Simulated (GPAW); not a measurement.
# A Mo chain with one N atom in line: converging a transmission, part 2 of 4

How do the numerical settings move the conductance of a Mo chain with one N atom in line?

GPAW 26.7.0; GPAW LCAO, PAW setups; Landauer transmission from Green's functions with principal layers (ASE), zero bias.

So far, transmission at the Fermi level (one spin): step 2 (base settings) 2.84; step 3 (varying the lead periods between scatterer and principal layer …) 2.81; step 4 (lead periods between scatterer and principal layer, 13 atoms …) 2.83; step 5 (19 atoms, SCF mesh 1×1×2) 2.84.

## Step 6: Varying the lead periods between scatterer and principal layer, 23 atoms: buffer = 6

System of this step: Mo chain with one N atom in line. The cell holds 23 atoms: 22 Mo and 1 N. Cell: a = 9.000 Å, b = 9.000 Å, c = 50.662 Å, α = 90.0°, β = 90.0°, γ = 90.0°. Regions: left lead, 11 atoms (11 Mo); channel, 1 atom (1 N); right lead, 11 atoms (11 Mo). Vacuum lies along a and b. The structure is stacked along c, and the current runs across the ab planes.

The input, run.py:

```python
import json
import numpy as np
from ase import Atoms
from ase.transport.calculators import TransportCalculator
from gpaw import GPAW, FermiDirac
from gpaw.lcao.tools import get_lcao_hamiltonian
from scipy.linalg import eigh

# The junction with lead layers at both ends, along the third cell vector
device = Atoms(
    ['Mo', 'Mo', 'Mo', 'Mo', 'Mo', 'Mo', 'Mo', 'Mo', 'Mo', 'Mo', 'Mo', 'N', 'Mo', 'Mo', 'Mo', 'Mo', 'Mo', 'Mo', 'Mo', 'Mo', 'Mo', 'Mo', 'Mo'],
    positions=[
        [4.50000, 4.50000, 1.12500],
        [4.50000, 4.50000, 3.37500],
        [4.50000, 4.50000, 5.62500],
        [4.50000, 4.50000, 7.87500],
        [4.50000, 4.50000, 10.12500],
        [4.50000, 4.50000, 12.37500],
        [4.50000, 4.50000, 14.62500],
        [4.50000, 4.50000, 16.87500],
        [4.50000, 4.50000, 19.12500],
        [4.50000, 4.50000, 21.37500],
        [4.50000, 4.50000, 23.62500],
        [4.50000, 4.50000, 25.33080],
        [4.50000, 4.50000, 27.03660],
        [4.50000, 4.50000, 29.28660],
        [4.50000, 4.50000, 31.53660],
        [4.50000, 4.50000, 33.78660],
        [4.50000, 4.50000, 36.03660],
        [4.50000, 4.50000, 38.28660],
        [4.50000, 4.50000, 40.53660],
        [4.50000, 4.50000, 42.78660],
        [4.50000, 4.50000, 45.03660],
        [4.50000, 4.50000, 47.28660],
        [4.50000, 4.50000, 49.53660]],
    cell=[[9.0, 0.0, 0.0], [0.0, 9.0, 0.0], [0.0, 0.0, 50.6616]],
    pbc=True)

# One principal layer of the lead: the first 5 atoms of the device
lead = Atoms(
    ['Mo', 'Mo', 'Mo', 'Mo', 'Mo'],
    positions=[
        [4.50000, 4.50000, 1.12500],
        [4.50000, 4.50000, 3.37500],
        [4.50000, 4.50000, 5.62500],
        [4.50000, 4.50000, 7.87500],
        [4.50000, 4.50000, 10.12500]],
    cell=[[9.0, 0.0, 0.0], [0.0, 9.0, 0.0], [0.0, 0.0, 11.25]],
    pbc=True)

settings = dict(mode='lcao', basis='dzp', xc='LDA', h=0.18,
                occupations=FermiDirac(0.1), maxiter=250,
                mixer=dict(beta=0.1, nmaxold=8, weight=100.0),
                convergence=dict(density=0.0001))
energies = np.arange(-2, 2 + 1e-9, 0.05)
eta = 0.0001
n1, n2 = 1, 1
# k and -k transmit alike, so half of the mesh across the current serves
mesh = [(i, j) for i in range(n1) for j in range(n2) if (i, j) <= (-i % n1, -j % n2)]
weights = np.array([1 if (i, j) == (-i % n1, -j % n2) else 2 for i, j in mesh]) / (n1 * n2)

# [... helper functions left out ...]
fermi_lead = ground_state(lead, (1, 1, 10), 'lead.txt')
fermi_device = ground_state(device, (1, 1, 2), 'device.txt')
# [... loop over the mesh left out, but for ...]
        # Shift the lead onto the potential of the device's first layer
        shift = ((H[:, 0, 0] - H0[:, 0, 0]) / S0[0, 0]).real.mean()
# [...]
kT = 8.617333e-5 * 500
bias = [0.1, 0.2, 0.5, 1.0, 1.5, 2.0]
# [... integrals and printing left out ...]
```

Launch:

```console
OMP_NUM_THREADS=1 OPENBLAS_NUM_THREADS=2 python run.py
```

Output:

```text
basis functions: device 651, principal layer 145
Fermi level: lead -2.9955 eV, device -3.0190 eV; lead shifted by 0.0054 eV
largest coupling past the next layer 2.75e-05 eV, largest misfit of the first layer 0.036 eV
  E-E_F (eV)   T (one spin)  [channel counts left out]
    -2.000    1.8315e+00
    -1.950    1.8685e+00
    -1.900    1.9065e+00
[...]
1.950    1.4692e+00
     2.000    1.0977e+00
conductance at 500 K: 2.8324 G0 a cell; thermopower 0.764 uV/K
current from the zero-bias T(E) at 0.1 V: 21.943 uA
current from the zero-bias T(E) at 0.2 V: 43.868 uA
current from the zero-bias T(E) at 0.5 V: 109.31 uA
current from the zero-bias T(E) at 1.0 V: 216.09 uA
current from the zero-bias T(E) at 1.5 V: 319.17 uA
current from the zero-bias T(E) at 2.0 V: 418.71 uA
```

Run time: 8.3 min. Hardware: 2 threads of Arm Neoverse V1, shared host; peak memory 2.9 GiB.

The conductance equals that of the base run to 0.2 %. Couplings past the next layer reach 2.7e-5 eV, small enough to drop; the matrix elements of the cell's first layer differ from the bulk lead's by up to 0.036 eV. That layer keeps its own values in the calculation, and only beyond it is the lead taken as perfect.

## Step 7: Convergence in the lead periods between scatterer and principal layer

The runs and the base run on one axis.

This step: convergence of the conductance (GPAW 26.7.0).

The conductance by lead periods between scatterer and principal layer:

| lead periods between scatterer and principal layer | conductance (G₀) |
| --- | --- |
| 0.00 | 2.81 |
| 1.00 | 2.82 |
| 2.00 | 2.83 |
| 4.00 | 2.83 |
| 6.00 | 2.83 |

## Step 8: Density threshold: conv = 0.1

The Hamiltonian is taken from the last density. The density threshold is one of the tests that end the cycle; the energy must settle too, so a loose value may not be the test that decides.

This step: GPAW LCAO, PAW setups; Landauer transmission from Green's functions with principal layers (ASE), zero bias (GPAW 26.7.0).

System of this step: Mo chain with one N atom in line. The cell holds 15 atoms: 14 Mo and 1 N. Its edges and angles: a = 9.000 Å, b = 9.000 Å, c = 32.662 Å, α = 90.0°, β = 90.0°, γ = 90.0°. Regions: left lead, 7 atoms (7 Mo); channel, 1 atom (1 N); right lead, 7 atoms (7 Mo). Vacuum lies along a and b. The structure is stacked along c, and the current runs across the ab planes.

run.py, as its differences from that of step 6:

```diff
@@ -10,3 +10,3 @@
 device = Atoms(
-    ['Mo', 'Mo', 'Mo', 'Mo', 'Mo', 'Mo', 'Mo', 'Mo', 'Mo', 'Mo', 'Mo', 'N', 'Mo', 'Mo', 'Mo', 'Mo', 'Mo', 'Mo', 'Mo', 'Mo', 'Mo', 'Mo', 'Mo'],
+    ['Mo', 'Mo', 'Mo', 'Mo', 'Mo', 'Mo', 'Mo', 'N', 'Mo', 'Mo', 'Mo', 'Mo', 'Mo', 'Mo', 'Mo'],
     positions=[
@@ -19,19 +19,11 @@
         [4.50000, 4.50000, 14.62500],
-        [4.50000, 4.50000, 16.87500],
-        [4.50000, 4.50000, 19.12500],
-        [4.50000, 4.50000, 21.37500],
-        [4.50000, 4.50000, 23.62500],
-        [4.50000, 4.50000, 25.33080],
+        [4.50000, 4.50000, 16.33080],
+        [4.50000, 4.50000, 18.03660],
+        [4.50000, 4.50000, 20.28660],
+        [4.50000, 4.50000, 22.53660],
+        [4.50000, 4.50000, 24.78660],
         [4.50000, 4.50000, 27.03660],
         [4.50000, 4.50000, 29.28660],
-        [4.50000, 4.50000, 31.53660],
-        [4.50000, 4.50000, 33.78660],
-        [4.50000, 4.50000, 36.03660],
-        [4.50000, 4.50000, 38.28660],
-        [4.50000, 4.50000, 40.53660],
-        [4.50000, 4.50000, 42.78660],
-        [4.50000, 4.50000, 45.03660],
-        [4.50000, 4.50000, 47.28660],
-        [4.50000, 4.50000, 49.53660]],
-    cell=[[9.0, 0.0, 0.0], [0.0, 9.0, 0.0], [0.0, 0.0, 50.6616]],
+        [4.50000, 4.50000, 31.53660]],
+    cell=[[9.0, 0.0, 0.0], [0.0, 9.0, 0.0], [0.0, 0.0, 32.6616]],
     pbc=True)
@@ -53,3 +45,3 @@
                 mixer=dict(beta=0.1, nmaxold=8, weight=100.0),
-                convergence=dict(density=0.0001))
+                convergence=dict(density=0.1))
 energies = np.arange(-2, 2 + 1e-9, 0.05)
@@ -63,3 +55,3 @@
 fermi_lead = ground_state(lead, (1, 1, 10), 'lead.txt')
-fermi_device = ground_state(device, (1, 1, 2), 'device.txt')
+fermi_device = ground_state(device, (1, 1, 3), 'device.txt')
 # [... loop over the mesh left out, but for ...]
```

Output:

```text
basis functions: device 419, principal layer 145
Fermi level: lead -2.9913 eV, device -3.0551 eV; lead shifted by -0.1299 eV
largest coupling past the next layer 2.75e-05 eV, largest misfit of the first layer 0.250 eV
  E-E_F (eV)   T (one spin)  [channel counts left out]
    -2.000    1.8876e+00
    -1.950    1.9169e+00
    -1.900    1.9454e+00
    -1.850    1.9751e+00
    -1.800    1.9864e+00
    -1.750    2.0188e+00
    -1.700    2.0452e+00
    -1.650    2.0725e+00
    -1.600    2.1002e+00
    -1.550    2.1319e+00
    -1.500    2.1696e+00
    -1.450    2.2154e+00
    -1.400    2.2685e+00
    -1.350    2.3116e+00
    -1.300    2.3393e+00
    -1.250    2.3550e+00
[...]
1.650    2.1909e+00
     1.700    2.0623e+00
     1.750    1.8968e+00
     1.800    1.6961e+00
     1.850    1.4337e+00
     1.900    1.0331e+00
     1.950    9.7152e-01
     2.000    9.6881e-01
conductance at 500 K: 2.8108 G0 a cell; thermopower -0.2767 uV/K
current from the zero-bias T(E) at 0.1 V: 21.77 uA
current from the zero-bias T(E) at 0.2 V: 43.505 uA
current from the zero-bias T(E) at 0.5 V: 108.44 uA
current from the zero-bias T(E) at 1.0 V: 214.96 uA
current from the zero-bias T(E) at 1.5 V: 317.3 uA
current from the zero-bias T(E) at 2.0 V: 415.76 uA
```

The job ended after 2.6 min (2 threads; peak memory 2 GiB).

Numbers from this step:

* conductance: 2.811 G₀
* largest misfit of the first principal layer: 0.2497 eV
* shift that aligns the lead: -0.1299 eV
* basis functions of the junction: 419
* transmission at the Fermi level (one spin): 2.840

One spin. Table of transmission, zone mean by energy, zero at the Fermi level:

energy (eV), transmission, zone mean and a bar from the least value:
```
    -2.00       1.89 ###############
    -1.90       1.95 ################
    -1.80       1.99 ################
    -1.70       2.05 #################
    -1.55       2.13 ###################
    -1.45       2.22 ####################
    -1.35       2.31 ######################
    -1.25       2.35 ######################
    -1.15       2.38 #######################
    -1.05       2.40 #######################
    -0.90       2.43 #######################
    -0.80       2.45 ########################
    -0.70       2.50 #########################
    -0.60       2.58 ##########################
    -0.50       2.67 ###########################
    -0.40       2.71 ############################
    -0.25       2.76 #############################
    -0.15       2.79 #############################
    -0.05       2.80 #############################
     0.00       2.84 ##############################
     0.05       2.80 #############################
     0.15       2.81 ##############################
     0.25       2.81 ##############################
     0.40       2.78 #############################
     0.50       2.76 #############################
     0.60       2.73 ############################
     0.70       2.70 ############################
     0.80       2.67 ###########################
     0.90       2.63 ###########################
     1.05       2.60 ##########################
     1.15       2.56 ##########################
     1.25       2.51 #########################
     1.35       2.49 ########################
     1.45       2.44 ########################
     1.55       2.35 ######################
     1.70       2.06 ##################
     1.80       1.70 ############
     1.90       1.03 #
     2.00       0.97
```

Not self-consistent under bias; the bias window is split evenly. Table of current through one cell, from the zero-bias transmission by bias:

| bias (V) | current through one cell, from the zero-bias transmission (μA) |
| --- | --- |
| 0.100 | 21.8 |
| 0.200 | 43.5 |
| 0.500 | 108 |
| 1.000 | 215 |
| 1.500 | 317 |
| 2.000 | 416 |

The conductance, 2.81 G₀, lies 0.8 % below that of the base run.

## Step 9: Varying the density threshold: conv = 0.01

run.py, as its differences from that of step 8:

```diff
@@ -45,3 +45,3 @@
                 mixer=dict(beta=0.1, nmaxold=8, weight=100.0),
-                convergence=dict(density=0.1))
+                convergence=dict(density=0.01))
 energies = np.arange(-2, 2 + 1e-9, 0.05)
```

Output:

```text
basis functions: device 419, principal layer 145
Fermi level: lead -2.9913 eV, device -3.0255 eV; lead shifted by 0.0201 eV
largest coupling past the next layer 2.75e-05 eV, largest misfit of the first layer 0.065 eV
  E-E_F (eV)   T (one spin)  [channel counts left out]
    -2.000    1.8785e+00
    -1.950    1.9187e+00
    -1.900    1.9560e+00
    -1.850    1.9902e+00
    -1.800    2.0216e+00
    -1.750    2.0498e+00
    -1.700    2.0705e+00
    -1.650    2.1360e+00
    -1.600    2.1549e+00
    -1.550    2.9022e+00
    -1.500    2.2480e+00
    -1.450    2.2827e+00
    -1.400    2.2869e+00
    -1.350    2.2967e+00
    -1.300    2.3105e+00
    -1.250    2.3265e+00
[...]
1.650    2.2438e+00
     1.700    2.1774e+00
     1.750    2.1092e+00
     1.800    2.0239e+00
     1.850    1.8992e+00
     1.900    1.6903e+00
     1.950    1.3673e+00
     2.000    1.0807e+00
conductance at 500 K: 2.761 G0 a cell; thermopower 2.539 uV/K
current from the zero-bias T(E) at 0.1 V: 21.388 uA
current from the zero-bias T(E) at 0.2 V: 42.751 uA
current from the zero-bias T(E) at 0.5 V: 106.47 uA
current from the zero-bias T(E) at 1.0 V: 210.01 uA
current from the zero-bias T(E) at 1.5 V: 314.54 uA
current from the zero-bias T(E) at 2.0 V: 435.5 uA
```

Wall time 2.9 min (2 threads); peak memory 2 GiB.

This step gave:

```
conductance                                 : 2.761 G₀
thermopower                                 : 2.539 μV/K
largest misfit of the first principal layer : 0.06504 eV
shift that aligns the lead                  : 0.02015 eV
transmission at the Fermi level (one spin)  : 2.765
```

One spin. Table of transmission, zone mean by energy, zero at the Fermi level:

| energy (eV) | transmission, zone mean |
| --- | --- |
| -2.00 | 1.88 |
| -1.85 | 1.99 |
| -1.70 | 2.07 |
| -1.60 | 2.15 |
| -1.55 | 2.90 |
| -1.45 | 2.28 |
| -1.30 | 2.31 |
| -1.15 | 2.37 |
| -1.05 | 2.42 |
| -0.90 | 2.47 |
| -0.75 | 2.51 |
| -0.60 | 2.62 |
| -0.50 | 2.68 |
| -0.35 | 2.79 |
| -0.20 | 2.85 |
| -0.05 | 2.80 |
| 0.00 | 2.76 |
| 0.05 | 2.73 |
| 0.20 | 2.64 |
| 0.35 | 2.57 |
| 0.50 | 2.55 |
| 0.60 | 2.59 |
| 0.75 | 2.99 |
| 0.85 | 5.91 |
| 0.90 | 4.09 |
| 1.05 | 2.79 |
| 1.15 | 2.68 |
| 1.30 | 2.57 |
| 1.45 | 2.45 |
| 1.60 | 2.30 |
| 1.70 | 2.18 |
| 1.85 | 1.90 |
| 2.00 | 1.08 |

Not self-consistent under bias; the bias window is split evenly. Table of current through one cell, from the zero-bias transmission by bias:

| bias (V) | current through one cell, from the zero-bias transmission (μA) |
| --- | --- |
| 0.100 | 21.4 |
| 0.200 | 42.8 |
| 0.500 | 106 |
| 1.000 | 210 |
| 1.500 | 315 |
| 2.000 | 436 |

The conductance, 2.76 G₀, lies 2.5 % below that of the base run.

## Step 10: Density threshold: conv = 0.001

run.py, as its differences from that of step 9:

```diff
@@ -45,3 +45,3 @@
                 mixer=dict(beta=0.1, nmaxold=8, weight=100.0),
-                convergence=dict(density=0.01))
+                convergence=dict(density=0.001))
 energies = np.arange(-2, 2 + 1e-9, 0.05)
```

Output:

```text
basis functions: device 419, principal layer 145
Fermi level: lead -2.9934 eV, device -3.0241 eV; lead shifted by 0.0091 eV
largest coupling past the next layer 2.75e-05 eV, largest misfit of the first layer 0.062 eV
  E-E_F (eV)   T (one spin)  [channel counts left out]
    -2.000    1.8879e+00
    -1.950    1.9232e+00
    -1.900    1.9562e+00
[...]
1.950    1.3840e+00
     2.000    1.0809e+00
conductance at 500 K: 2.8341 G0 a cell; thermopower 0.5022 uV/K
current from the zero-bias T(E) at 0.1 V: 21.955 uA
current from the zero-bias T(E) at 0.2 V: 43.887 uA
current from the zero-bias T(E) at 0.5 V: 109.33 uA
current from the zero-bias T(E) at 1.0 V: 216.05 uA
current from the zero-bias T(E) at 1.5 V: 318.87 uA
current from the zero-bias T(E) at 2.0 V: 418.3 uA
```

Elapsed: 3.6 min, on 2 threads; peak memory 2 GiB.

One spin. The transmission, zone mean by energy, zero at the Fermi level:

energy (eV), transmission, zone mean and a bar from the least value:
```
   -2.000       1.89 ##############
   -1.800       2.02 ################
   -1.600       2.13 ##################
   -1.400       2.30 #####################
   -1.200       2.38 ######################
   -1.000       2.45 #######################
   -0.800       2.52 ########################
   -0.600       2.64 ###########################
   -0.400       2.76 #############################
   -0.200       2.84 ##############################
   -0.100       2.84 ##############################
    0.000       2.84 ##############################
    0.200       2.79 #############################
    0.400       2.74 ############################
    0.600       2.69 ###########################
    0.800       2.65 ###########################
    1.000       2.61 ##########################
    1.200       2.54 #########################
    1.400       2.43 #######################
    1.600       2.26 ####################
    1.800       1.95 ###############
    2.000       1.08
```

The conductance equals that of the base run to 0.2 %.

## Step 11: Varying the density threshold: conv = 1e-06

run.py, as its differences from that of step 10:

```diff
@@ -45,3 +45,3 @@
                 mixer=dict(beta=0.1, nmaxold=8, weight=100.0),
-                convergence=dict(density=0.001))
+                convergence=dict(density=1e-06))
 energies = np.arange(-2, 2 + 1e-9, 0.05)
```

Output:

```text
basis functions: device 419, principal layer 145
Fermi level: lead -2.9955 eV, device -3.0258 eV; lead shifted by 0.0076 eV
largest coupling past the next layer 2.75e-05 eV, largest misfit of the first layer 0.058 eV
  E-E_F (eV)   T (one spin)  [channel counts left out]
    -2.000    1.8850e+00
    -1.950    1.9205e+00
    -1.900    1.9537e+00
[...]
1.950    1.3973e+00
     2.000    1.0889e+00
conductance at 500 K: 2.8337 G0 a cell; thermopower 0.5111 uV/K
current from the zero-bias T(E) at 0.1 V: 21.952 uA
current from the zero-bias T(E) at 0.2 V: 43.882 uA
current from the zero-bias T(E) at 0.5 V: 109.33 uA
current from the zero-bias T(E) at 1.0 V: 216.05 uA
current from the zero-bias T(E) at 1.5 V: 318.92 uA
current from the zero-bias T(E) at 2.0 V: 418.38 uA
```

Elapsed: 6.7 min, on 2 threads; peak memory 2 GiB.

One spin. The transmission, zone mean by energy, zero at the Fermi level:

```csv
energy (eV),"transmission, zone mean"
-2.00,1.88
-1.85,1.98
-1.70,2.07
-1.60,2.13
-1.45,2.27
-1.30,2.35
-1.15,2.40
-1.05,2.44
-0.90,2.49
-0.75,2.55
-0.60,2.64
-0.50,2.70
-0.35,2.79
-0.20,2.84
-0.10,2.84
-0.05,2.84
0.00,2.84
0.05,2.83
0.20,2.79
0.35,2.75
0.50,2.71
0.60,2.69
0.75,2.66
0.90,2.63
1.05,2.59
1.15,2.56
1.30,2.49
1.45,2.39
1.60,2.26
1.70,2.13
1.85,1.82
2.00,1.09
```

The conductance equals that of the base run to 0.2 %.

## Step 12: Convergence in the density threshold

The runs and the base run on one axis.

This step: convergence of the conductance (GPAW 26.7.0).

Table of conductance by log10 of the density threshold:

| log10 of the density threshold | conductance (G₀) |
| --- | --- |
| -6.00 | 2.83 |
| -4.00 | 2.83 |
| -3.00 | 2.83 |
| -2.00 | 2.76 |
| -1.00 | 2.81 |

[end of part 2 of 4]

[Logs are printed without paths, hosts, clocks, repeated set-up lines and the standing remarks that a program may print on its own settings, such as how far it seeks lower states.]

[Hosts, paths, dates, database ids (printed as entryN), source tags and the programs' standing remarks are cut or masked in the printed files.]
